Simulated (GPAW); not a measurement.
# Ballistic transport through a K chain with a Si atom bridging one bond, cheap and dear, part 2 of 2

Wanted: the zero-bias transmission of a K chain with a Si atom bridging one bond on a ladder of levels, with run times.

GPAW 26.7.0; GPAW LCAO, PAW setups; Landauer transmission from Green's functions with principal layers (ASE), zero bias.

So far, transmission at the Fermi level (one spin): step 2 (GPAW, dzp, PBE, GPAW) 0.0992; step 3 (basis szp(dzp), PBE, GPAW) 0.0331; step 4 (basis sz(dzp), PBE, GPAW) 0.0165; step 5 (RPBE) 0.104.

## (8) Temperature 30, basis szp(dzp)

Temperature enters only through the Fermi window. A smaller basis is cheaper in every inversion.

This step: GPAW LCAO, PAW setups; Landauer transmission from Green's functions with principal layers (ASE), zero bias (GPAW 26.7.0).

run.py

```python
import json
import numpy as np
from ase import Atoms
from ase.transport.calculators import TransportCalculator
from gpaw import GPAW, FermiDirac
from gpaw.lcao.tools import get_lcao_hamiltonian
from scipy.linalg import eigh

# The junction with lead layers at both ends, along the third cell vector
device = Atoms(
    ['K', 'K', 'K', 'K', 'K', 'Si', 'K', 'K', 'K', 'K', 'K'],
    positions=[
        [4.50000, 4.50000, 2.05000],
        [4.50000, 4.50000, 6.15000],
        [4.50000, 4.50000, 10.25000],
        [4.50000, 4.50000, 14.35000],
        [4.50000, 4.50000, 18.45000],
        [6.66728, 4.50000, 20.60000],
        [4.50000, 4.50000, 22.75000],
        [4.50000, 4.50000, 26.85000],
        [4.50000, 4.50000, 30.95000],
        [4.50000, 4.50000, 35.05000],
        [4.50000, 4.50000, 39.15000]],
    cell=[[9.0, 0.0, 0.0], [0.0, 9.0, 0.0], [0.0, 0.0, 41.2]],
    pbc=True)

# One principal layer of the lead: the first 3 atoms of the device
lead = Atoms(
    ['K', 'K', 'K'],
    positions=[
        [4.50000, 4.50000, 2.05000],
        [4.50000, 4.50000, 6.15000],
        [4.50000, 4.50000, 10.25000]],
    cell=[[9.0, 0.0, 0.0], [0.0, 9.0, 0.0], [0.0, 0.0, 12.3]],
    pbc=True)

settings = dict(mode='lcao', basis='szp(dzp)', xc='PBE', h=0.2,
                occupations=FermiDirac(0.1), maxiter=250,
                mixer=dict(beta=0.1, nmaxold=8, weight=100.0),
                convergence=dict(density=0.0001))
energies = np.arange(-2, 2 + 1e-9, 0.05)
eta = 0.0001
n1, n2 = 1, 1
# k and -k transmit alike, so half of the mesh across the current serves
mesh = [(i, j) for i in range(n1) for j in range(n2) if (i, j) <= (-i % n1, -j % n2)]
weights = np.array([1 if (i, j) == (-i % n1, -j % n2) else 2 for i, j in mesh]) / (n1 * n2)

# [... helper functions left out ...]
fermi_lead = ground_state(lead, (1, 1, 9), 'lead.txt')
fermi_device = ground_state(device, (1, 1, 2), 'device.txt')
# [... loop over the mesh left out, but for ...]
        # Shift the lead onto the potential of the device's first layer
        shift = ((H[:, 0, 0] - H0[:, 0, 0]) / S0[0, 0]).real.mean()
# [...]
kT = 8.617333e-5 * 30
bias = [0.1, 0.2, 0.5, 1.0, 1.5, 2.0]
# [... integrals and printing left out ...]
```

On the command line:

```console
$ OMP_NUM_THREADS=1 OPENBLAS_NUM_THREADS=1 python run.py
```

The job ended after 1.9 min (1 thread of Arm Neoverse N1, shared host; peak memory 1.4 GiB).

Numbers from this step:

```yaml
conductance: 0.03203 G₀
largest_misfit_of_the_first_principal_layer: 0.01869 eV
shift_that_aligns_the_lead: 1.41e-4 eV
basis_functions_of_the_junction: 119
basis_functions_of_a_principal_layer: 33
transmission_at_the_fermi_level_one_spin: 0.03311
```

One spin. Table of transmission, zone mean by energy, zero at the Fermi level:

| energy (eV) | transmission, zone mean |
| --- | --- |
| -2.00 | 9.2e-12 |
| -1.85 | 8.2e-12 |
| -1.70 | 7.1e-12 |
| -1.60 | 6.5e-12 |
| -1.45 | 5.6e-12 |
| -1.30 | 4.7e-12 |
| -1.15 | 3.9e-12 |
| -1.05 | 3.4e-12 |
| -0.90 | 2.7e-12 |
| -0.75 | 2.1e-12 |
| -0.60 | 0.0546 |
| -0.50 | 0.258 |
| -0.35 | 0.439 |
| -0.20 | 0.173 |
| -0.05 | 0.00534 |
| 0.00 | 0.0331 |
| 0.05 | 0.0660 |
| 0.20 | 0.134 |
| 0.35 | 0.178 |
| 0.50 | 0.229 |
| 0.60 | 0.272 |
| 0.75 | 0.344 |
| 0.90 | 0.420 |
| 1.05 | 0.490 |
| 1.15 | 0.527 |
| 1.25 | 0.544 |
| 1.30 | 0.539 |
| 1.45 | 0.414 |
| 1.60 | 0.00259 |
| 1.70 | 0.178 |
| 1.75 | 0.562 |
| 1.85 | 0.0543 |
| 2.00 | 0.0561 |

Crossings of the lead's bands, unfolded to its shortest repeat. Table of open channels, zone mean by energy, zero at the Fermi level:

energy (eV), open channels, zone mean and a bar:
```
    -2.00       0.00 
    -1.85       0.00 
    -1.70       0.00 
    -1.60       0.00 
    -1.45       0.00 
    -1.30       0.00 
    -1.15       0.00 
    -1.05       0.00 
    -0.90       0.00 
    -0.75       0.00 
    -0.60       1.00 ###############
    -0.50       1.00 ###############
    -0.35       1.00 ###############
    -0.20       1.00 ###############
    -0.05       1.00 ###############
     0.00       1.00 ###############
     0.05       1.00 ###############
     0.20       1.00 ###############
     0.35       1.00 ###############
     0.50       1.00 ###############
     0.60       1.00 ###############
     0.75       1.00 ###############
     0.90       1.00 ###############
     1.05       1.00 ###############
     1.15       1.00 ###############
     1.30       1.00 ###############
     1.45       1.00 ###############
     1.60       2.00 ##############################
     1.70       2.00 ##############################
     1.85       2.00 ##############################
     2.00       2.00 ##############################
```

Not self-consistent under bias; the bias window is split evenly. Table of current through one cell, from the zero-bias transmission by bias:

| bias (V) | current through one cell, from the zero-bias transmission (μA) |
| --- | --- |
| 0.100 | 0.244 |
| 0.200 | 0.573 |
| 0.500 | 3.42 |
| 1.000 | 14.3 |
| 1.500 | 21.0 |
| 2.000 | 28.9 |

The transmission of the three most open eigenchannels by energy, zero at the Fermi level:

| energy (eV) | channel 1 | channel 2 | channel 3 |
| --- | --- | --- | --- |
| -0.800 | 2.2e-12 | 0 | 0 |
| -0.600 | 0.0546 | 1.5e-12 | 0 |
| -0.400 | 0.419 | 1.4e-12 | 0 |
| -0.200 | 0.173 | 0 | 0 |
| 0.000 | 0.0331 | 9.1e-12 | 0 |
| 0.200 | 0.134 | 1.8e-12 | 0 |
| 0.400 | 0.194 | 0 | 0 |
| 0.600 | 0.272 | 0 | 0 |
| 0.800 | 0.369 | 0 | 0 |
| 1.000 | 0.468 | 0 | 0 |
| 1.200 | 0.539 | 0 | 0 |
| 1.400 | 0.482 | 0 | 0 |
| 1.600 | 0.00226 | 3.3e-4 | 1.3e-7 |
| 1.800 | 0.0950 | 0.00702 | 2.3e-8 |
| 2.000 | 0.0427 | 0.0134 | 4.6e-7 |

With these changes, and at 30 K in place of 300 K, the conductance is 0.0320 G₀ against 0.0932 in the dzp run; T at the Fermi level, which temperature doesn't enter, is 0.0331 against 0.0992.

## (9) Outcome

* conductance: 0.0932 G₀
* transmission at the Fermi level, mean of the spins: 0.0992
* open channels of the lead there: 1

**Reading.** In the dzp basis the junction conducts 0.0932 G₀ at 300 K, with T = 0.0992 a spin at the Fermi level; no smaller basis tried comes within 10 % of that conductance. The scatterer reflects about 90 % of the incoming channels at the Fermi level. At the Fermi level one eigenchannel carries the current (0.099). Measured against the first run (dzp), the nearest curve is that of szp (r.m.s. 0.047) and the farthest that of sz (0.061). Over the compared runs wall time goes from 91 s (sz) to 163 s (dzp), on a shared host. The geometry was built from estimated bond lengths and not relaxed, so the numbers describe this model structure. An evenly spaced straight chain is an idealisation: free chains tend to dimerise, zigzag or, where a band edge lies near the Fermi level, turn magnetic. The currents use the zero-bias T(E) throughout, which holds only while the bias is small against the distance to the nearest feature. Within about eight thermal energies of the Fermi level ln T(E) bends sharply from one computed energy to the next, or the lead's channel count changes, so the thermal averages, above all the thermopower, rest on an interpolation that may be rough.

[Logs are printed without paths, hosts, clocks, repeated set-up lines and the standing remarks that a program may print on its own settings, such as how far it seeks lower states.]

[Hosts, paths, dates, database ids (printed as entryN), source tags and the programs' standing remarks are cut or masked in the printed files.]
